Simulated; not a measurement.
An input for the program (MoS2/Hf2CO2 (heterobilayer)):

```yaml
crystal:
  lattice:
    - [3.1952804352, 0.0, 0.0]
    - [-1.5976402176, 2.7671940291, 0.0]
    - [0.0, 0.0, 43.9]
  atoms:
    - { symbol: Mo, position: [0.3333333333, 0.6666666667, 0.4170173697] }
    - { symbol: S, position: [0.6666666667, 0.3333333333, 0.4519401163] }
    - { symbol: S, position: [0.6666666667, 0.3333333333, 0.3820173017] }
    - { symbol: C, position: [0.6666666667, 0.3333333333, 0.5651103016] }
    - { symbol: Hf, position: [0.3333333333, 0.6666666667, 0.5963150173] }
    - { symbol: Hf, position: [0.0, 0.0, 0.5339028096] }
    - { symbol: O, position: [0.0, 0.0, 0.6179826983] }
    - { symbol: O, position: [0.3333333333, 0.6666666667, 0.5124432339] }
  periodic: [true, true, false]
kpoints:
  mp_grid: { grid: [6, 6, 1] }
  band_path:
    path: [[0.0, 0.0, 0.0], [0.5, 0.0, 0.0], [0.3333333333, 0.3333333333, 0.0]]
    npoints: 1
hamiltonian:
  xc: hse06
scf:
  occupations: { method: fixed }
  n_extra_bands: 6
output:
  eigenvalues: true
```

```sh
dft run input.yaml --threads 4 --pin off --max-ram 17510MiB --backend cpu --events-out ev --progress --plain --runs-dir out
```

How long will it take on 4 threads of Arm Neoverse V1, shared host, and how much memory?

It took 2.9 min; on shared hardware allow 88 s to 5.9 min. Peak host memory was 7.1 GiB. The sizes that set the cost: 7671 plane waves a state, 7 irreducible k points and 23 SCF cycles.

Exact exchange couples every pair of k points and filled bands, so it costs far more than a semilocal run.

[Paths, hosts, dates, memory and timing lines, banners, echoed tables and standing remarks are left out of the program output.]

[Logs are printed without paths, hosts, clocks, repeated set-up lines and the standing remarks that a program may print on its own settings, such as how far it seeks lower states.]

[Runs of the session that timed out or met a known fault of the program may be left out.]

[Cells called generated may have been cut or substituted from an entry of the Crystallography Open Database or the Materials Project.]

[Hosts, paths, dates, database ids (printed as entryN), source tags and the programs' standing remarks are cut or masked in the printed files.]
